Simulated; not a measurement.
## H on graphene in every 18 sites: bands and core levels

Aim: core-level components, unfolded bands and work function of H on graphene in every 18 sites.

Main program and level: unnamed code; DFT, r2SCAN, plane-wave PAW, default files, scalar-relativistic.

**1. The starting structure**

The cell holds 2 atoms: 2 C. Cell: a = 2.467 Å, b = 2.467 Å, c = 16.000 Å, α = 90.0°, β = 90.0°, γ = 120.0°. It derives from C. Vacuum lies along c.

Coordinates:

```cif
data_structure
_symmetry_space_group_name_H-M 'P 1'
_symmetry_Int_Tables_number 1
_cell_length_a 2.4670
_cell_length_b 2.4670
_cell_length_c 16.0000
_cell_angle_alpha 90.000
_cell_angle_beta 90.000
_cell_angle_gamma 120.000
_cell_volume 84.33
loop_
_atom_site_label
_atom_site_type_symbol
_atom_site_fract_x
_atom_site_fract_y
_atom_site_fract_z
_atom_site_occupancy
C1 C 0.33333 0.66667 0.50000 1
C2 C 0.66667 0.33333 0.50000 1
```

**2. The plain sheet**

The plain sheet, as typed and not relaxed, is the reference.

Contents of input.yaml:

```yaml
crystal:
  lattice:
    - [2.467, 0.0, 0.0]
    - [-1.2335, 2.1364846711, 0.0]
    - [0.0, 0.0, 16.0]
  atoms:
    - { symbol: C, position: [0.3333333333, 0.6666666667, 0.5] }
    - { symbol: C, position: [0.6666666667, 0.3333333333, 0.5] }
kpoints:
  mp_grid: { grid: [30, 30, 1] }
  band_path:
    path:
      - [0.3333333333333, 0.3333333333333, 0.0]
      - [0.0, 0.0, 0.0]
      - [0.5, 0.0, 0.0]
      - [0.3333333333333, 0.3333333333333, 0.0]
    npoints: 20
scf:
  occupations: { method: fermi_dirac, width: 0.03 }
  n_extra_bands: 8
hamiltonian:
  xc: r2scan
  pseudopotentials: { kind: paw }
output:
  forces: true
  write_potential: true
  volumetric_format: []
  efg: { contact_densities: true }
  dos:
    projected: true
    de: 0.05
    e_range: [-30, 12]
    method: { smearing: { sigma: 0.1, scheme: gaussian } }
  fatbands: true
```

On the command line:

```sh
dft run input.yaml --threads 8 --pin off --max-ram 12288MiB --backend cpu --events-out ev --progress --plain --runs-dir out
```

Numbers of over 12 decimals in the logs are rounded to 6 here.

The program printed:

```text
scf.n_extra_bands = 8 over 4 filled bands (N_el = 8.0): the run solves 12 bands
Engine: dft, aarch64-unknown-linux-gnu
Pseudopotentials: kind: paw
Pseudopotential: C, paw, valence charge 4, recommended cutoff 500 eV (meta_gga), C.paw
Functional definition: r2SCAN
  parameter k0 = 0.174
  parameter k1 = 0.065
  parameter a1 = 4.9479
  exchange = r2scan_x(k0 = k0, k1 = k1, a1 = a1)
  correlation = r2scan_c
Crystal: 2 atoms, lattice volume = 84.331 Å³
Basis set: ecut = 500 eV, 2201 PW (Γ), exchange–correlation on 72×72×480 points (64 copies of the dense FFT grid, shifted against one another)
Bands: 12, of which v1, the nominal top of the filled ones, is band 4 counted from 1 (3 counted from 0)
Symmetry: 24 space group operations
Space group: P6/mmm (ITA 191), of the structure as read, at distance tolerance 4.4e-5 Å
k-points: 91 of 900
Non-local potential: C, projectors of the file, l = 0: 2, l = 1: 2, l = 2: 1
PAW form: soft (Blöchl's): semilocal exchange-correlation on the pseudo side does not see the compensation charge
PAW frozen core: C, regenerated for the run's functional (the file was generated under x = pbe(κ = 0.804, μ = 0.219515), c = pbe(β = 0.066725))
PAW one-centre angular grid: C, 302 points (default); XC on 239 of its mesh's 2573 points in the sphere
Initial density: superposition of atomic densities (neutral atoms: chi_scale 0, normalization atom), corrected by the library's trained network
Initial wavefunctions: pseudopotential atomic-orbital guess
Functional: x = r2scan, c = r2scan; τ floored in thin density (d = 2e-4 eV/Å³)
SCF iter   1: F=—  HF=-503.258802 eV  |F-HF|=—  |Δ(HF+E_count)|=         —  Δρ=3.91e-3  dr2=3.87e-3  dr2_τ=4.00e-1  ethr=1.77e-3  ⟨swp⟩=6.1  Hψ=6976  notcnv=0  defer=24
preconditioner: auto → LDOS  [metal: Δε(μ)=0.000 eV  Ē_g=19.102 eV  σ=0.030 eV  W_gap=0.00  n_scr=8 (ndim 8)  ℏωp=11.4 eV  f_vac=0.745  D(μ)=0.07/eV (n_scr^D=2)  β→1.0]
SCF iter   2: F=—  HF=-503.299439 eV  |F-HF|=—  |Δ(HF+E_count)|=   4.06e-2  Δρ=6.28e-4  dr2=1.65e-4  dr2_τ=1.09e-5  ethr=4.83e-5  ⟨swp⟩=3.2  Hψ=3238  notcnv=0  defer=171
SCF iter   3: F=—  HF=-503.299457 eV  |F-HF|=—  |Δ(HF+E_count)|=   1.80e-5  Δρ=1.63e-4  dr2=2.20e-5  dr2_τ=2.83e-6  ethr=2.06e-6  ⟨swp⟩=2.0  Hψ=1826  notcnv=0  defer=171
SCF iter   4: F=—  HF=-503.299451 eV  |F-HF|=—  |Δ(HF+E_count)|=   5.53e-6  Δρ=1.42e-5  dr2=5.63e-8  dr2_τ=4.50e-9  ethr=2.75e-7  ⟨swp⟩=2.3  Hψ=1765  notcnv=0  defer=171
iter 5 did not close the SCF: its close was put off for the readings that it lacked (scf_convergence_deferred on its scf_iter line)
SCF iter   5: F=-503.299452 eV  HF=-503.299452 eV  |F-HF|=7.52e-10  |Δ(HF+E_count)|=   3.57e-7  Δρ=3.35e-6  dr2=4.22e-9  dr2_τ=4.40e-10  ethr=7.04e-10  ⟨swp⟩=2.0  Hψ=1369  notcnv=0  defer=171
SCF iter   6: F=-503.299452 eV  HF=-503.299452 eV  |F-HF|=7.97e-11  |Δ(HF+E_count)|=   1.32e-9  Δρ=1.78e-7  dr2=7.46e-12  dr2_τ=2.68e-12  ethr=5.28e-11  ⟨swp⟩=11.9  Hψ=7347  notcnv=0
SCF 1 converged in 6 iterations: F = -503.299452 eV  dr2 = 7.46e-12
  greatest PAW one-centre occupation: 0.684 electrons in one spin orbital (limit 2), on the C atom at site 1 (counted from 0), in its partial waves of l = 0
NSCF: frozen V_eff on 61 k-points
WARN: The output density's exchange-correlation potential varies sharply where the density is thin. Do not read a vacuum level from v_tot or v_xc, or from such a field of the output density. On a cell that repeats whose density bears no net charge and no dipole along the vacuum's axis use v_es (v_loc + v_h of the components); under efield.dipole_correction with no amplitude use v_es + v_field, which holds any externa [...]
SCF converged after 6 iterations
Free energy (F): -503.299452 eV
Harris-Foulkes:  -503.299452 eV  (|F-HF|=7.97e-11)
Internal energy: -503.299267 eV  (E = F + TS)
E sigma→0 (E₀):  -503.299359 eV
Entropy (-TS):   -0.000185 eV (-0.092 meV/atom)
Fermi energy:    -1.931456 eV
--- Per-component energies (eV) ---
  E_band       = -93.367451
  E_kinetic    = 180.914143
  E_local      = -2547.197220  (includes V_loc(G=0)·N_el)
  E_nonlocal   = 53.692901
  E_hartree    = 1177.866103
  E_xc         = -94.132627
  E_vxc        = -130.502440  (∫ρ·V_xc dr)
  E_paw        = -201.681308  (= ΣΔE_a)
  E_vpaw       = -13.413571  (= ΣTr[D̂ρ^β])
  E_aug_tail   = 0.000010  (compensation charges beyond the density's cutoff)
  E_vtau       = 7.406458  (kinetic-family band-sum trace: ∫τ·v_τ [+ j·A + Jᵃ·Aᵃ] dr)
  E_ewald      = 927.288279
  E_core_change = -0.049547  (= ΣΔE_core)
  E_smearing   = -0.000185  (= −TS)
  E_closure    = -0.000000  (closes the sum)
  Σ components = -503.299452   (vs F -503.299452, Δ=0.00e0)
--- Forces (eV/Å), atoms counted from 1 ---
  atom   1  C     -0.00000000    -0.00000000     0.00000000
  atom   2  C      0.00000000     0.00000000     0.00000000
  max |Σ_I F_I| component: 0.00e0 eV/Å
--- PAW observables at the nuclei: V_zz in 10²¹ V/m², potentials from the cell's mean, atoms counted from 1 ---
  atom   1  C  V_zz =    +2.410895   η = 0.0000   by run symmetry: allowed
            electrostatic potential = -403.282376 V   contact ρ = 864.801015 e/Å³
  atom   2  C  V_zz =    +2.410895   η = 0.0000   by run symmetry: allowed
            electrostatic potential = -403.282376 V   contact ρ = 864.801015 e/Å³
--- Band table (eV; the first three rows and the last of 91) ---
  k-point 0: bands = [-22.6951, -9.9885, -5.1981, -5.1981, 1.7150, 2.5591, 2.8288, 4.5375, ... 4 higher]
  k-point 1: bands = [-22.6673, -9.9554, -5.3152, -5.2588, 1.7511, 2.5953, 2.8652, 4.5735, ... 4 higher]
  k-point 2: bands = [-22.5843, -9.8562, -5.6541, -5.4324, 1.8593, 2.7039, 2.9744, 4.6814, ... 4 higher]
  k-point 90: bands = [-15.4338, -15.4338, -13.0249, -1.9315, -1.9315, 9.1720, 11.5653, 11.5653, ... 4 higher]
```

Elapsed: 4.3 s, on 8 threads of Arm Neoverse N1, shared host; peak memory 0.61 GiB.

Reading the cycles: dr2 is the Hartree energy of the density residual (eV), the measure of convergence; HF is the Harris–Foulkes estimate of the energy, which meets the free energy F at convergence.

This step gave:

```
free energy                                    : -503.2995 eV
energy at zero smearing                        : -503.2994 eV
Fermi energy                                   : -1.931 eV
symmetry operations                            : 24
zero of energy                                 : Fermi level
share of occupied states in no projected shell : 0.006 of the occupied states in the window
DOS at the Fermi level                         : 0.0423 states/eV/cell
work function, upper face                      : 4.297 eV
work function, lower face                      : 4.297 eV
```

Electronic bands along the path, in eV, zero at the Fermi level; # counts the bands kept:

```tsv
point	#1	#2	#3	#4	#5	#6
K	-13.50	-11.09	0.00	0.00	11.10	13.50
halfway	-8.33	-6.81	-5.64	6.35	6.82	7.19
Γ	-8.06	-3.27	-3.27	3.65	4.49	4.76
halfway	-7.95	-6.24	-5.39	5.67	6.51	6.81
M	-14.03	-6.83	-2.51	1.80	7.62	11.65
halfway	-13.63	-8.74	-1.88	1.55	10.33	12.15
K	-13.50	-11.09	0.00	0.00	11.10	13.50
```

The electronic bands as a text plot (rows in eV, shown from -8.0 to 4.8 only):

```
    4.5 |        *       **  *******  **       *
    4.0 |       *          ****   ****          *
    3.4 |                      ***               *
    2.9 |     **                                  *
    2.4 |    *                                     *
    1.8 |   *                                       *******
    1.3 |  *                                               ***
    0.8 | *                                                   **
    0.2 |*                                                      *
   -0.3 | *                                                     *
   -0.8 |                                                     **
   -1.4 |  *                                                **
   -1.9 |   *                                             **
   -2.4 |    *                                      ******
   -2.9 |     **                                   *
   -3.5 |       *            *******             **
   -4.0 |        *         ***     ****         *
   -4.5 |         *      ****        * *       *
   -5.1 |          *    * *           * **   **
   -5.6 |           *  * *                ***
   -6.1 |            ** *              *  * ****
   -6.7 |           *  **               **      *******
   -7.2 |          *   * **           ** *             *
   -7.7 |         *  **    ****   ****    *             **
         K                      Γ                    M          K
```

The DOS has structure finer than the step of the table below, so its rows give means over 1 eV, whole bins alone (the curve runs from -22.5 to 9.53 eV). Peaks (eV: height): total -6.8: 1.14, -5.2: 0.865, -4.0: 0.765, 5.2: 1.01, 7.8: 1.88, 8.1: 2.02, 8.7: 2.70; C 2p -7.1: 0.997, -6.8: 1.11, -6.2: 0.767, -5.2: 0.845, -4.0: 0.757, -2.3: 0.741, 8.7: 1.06; C 2s -20.6: 0.268, -17.8: 0.264, -16.2: 0.266, -15.6: 0.280, 7.7: 0.340, 8.1: 0.401, 8.7: 0.472.

DOS against E, zero at the Fermi level; means over each step; values in states/eV/cell:

```tsv
E (eV)	total	C 2p	C 2s
-21	0.0769	0.00351	0.0720
-20	0.292	0.0507	0.236
-19	0.302	0.0897	0.206
-18	0.298	0.110	0.183
-17	0.318	0.132	0.181
-16	0.346	0.152	0.190
-15	0.291	0.126	0.163
-14	0.221	0.141	0.0767
-13	0.379	0.248	0.126
-12	0.291	0.195	0.0937
-11	0.308	0.232	0.0732
-10	0.339	0.275	0.0612
-9	0.397	0.338	0.0564
-8	0.592	0.533	0.0491
-7	0.892	0.847	0.0340
-6	0.709	0.683	0.0194
-5	0.579	0.565	0.0100
-4	0.520	0.514	0.00326
-3	0.430	0.428	1.1e-4
-2	0.306	0.305	0
-1	0.103	0.102	0
0	0.0218	0.0216	0
1	0.121	0.118	0
2	0.427	0.411	0
3	0.255	0.244	3.0e-6
4	0.419	0.214	3.5e-4
5	0.781	0.178	1.4e-4
6	0.834	0.156	9.6e-5
7	1.10	0.144	0.00249
8	1.73	0.272	0.268
9	1.99	0.558	0.247
```

From the Fermi level. Table of planar mean, electrostatic potential by z:

```tsv
z (Å)	planar mean, electrostatic potential (eV)
0.0	4.30
0.5	4.30
1.0	4.30
1.5	4.30
2.0	4.30
2.5	4.30
3.0	4.30
3.5	4.30
4.0	4.30
4.5	4.30
5.0	4.30
5.5	4.29
6.0	4.23
6.5	3.89
7.0	1.87
7.5	-9.86
8.0	-28.4
8.5	-9.86
9.0	1.87
9.5	3.89
10.0	4.23
10.5	4.29
11.0	4.30
11.5	4.30
12.0	4.30
12.5	4.30
13.0	4.30
13.5	4.30
14.0	4.30
14.5	4.30
15.0	4.30
15.5	4.30
```

The spectra weight each projected shell by its atomic cross section (Dirac–Hartree–Slater) and angular factor, for unpolarised light with the analyser at 60° from the beam. Broadening, on top of any smearing of the DOS itself: a Gaussian of 0.1 eV and a Lorentzian of 0.05 eV plus 0.08 times the binding energy (full widths), Fermi edge at 300 K. Each atom is damped by exp[−depth/(λ cos θ)], θ = 0° from the normal, λ from the universal curve. Curves are cut 10 eV under the photon energy, above any shell that the free atom's threshold puts out of reach, or at the lower edge of the window: 11.2 eV at 21.2 eV, 22.5 eV at 60 eV, 22.5 eV at 1486.7 eV, 22.5 eV at 5414.7 eV and 22.5 eV at 8047.8 eV. Dipole terms alone, which is rough above 3 keV; no background, satellites or final-state effects.

How the area divides among the shells (%):

```tsv
shell	21.2 eV	60 eV	1486.7 eV	5414.7 eV	8047.8 eV
C 2s	1.3	26.2	91.3	97.5	98.3
C 2p	98.7	73.8	8.7	2.5	1.7
```

The DOS is smeared over a finite mesh, so a small value at the Fermi level depends on both. At the Fermi level the DOS is 0.04 states/eV a cell, a small value.

(Part 1 of 4 ends here.)

[Logs are printed without paths, hosts, clocks, repeated set-up lines and the standing remarks that a program may print on its own settings, such as how far it seeks lower states.]

[Hosts, paths, dates, database ids (printed as entryN), source tags and the programs' standing remarks are cut or masked in the printed files.]

[Maps of the electrostatic potential energy from the program leave out the sawtooth potential of an applied field or a dipole correction, so their vacuum need not be flat; work functions include it.]
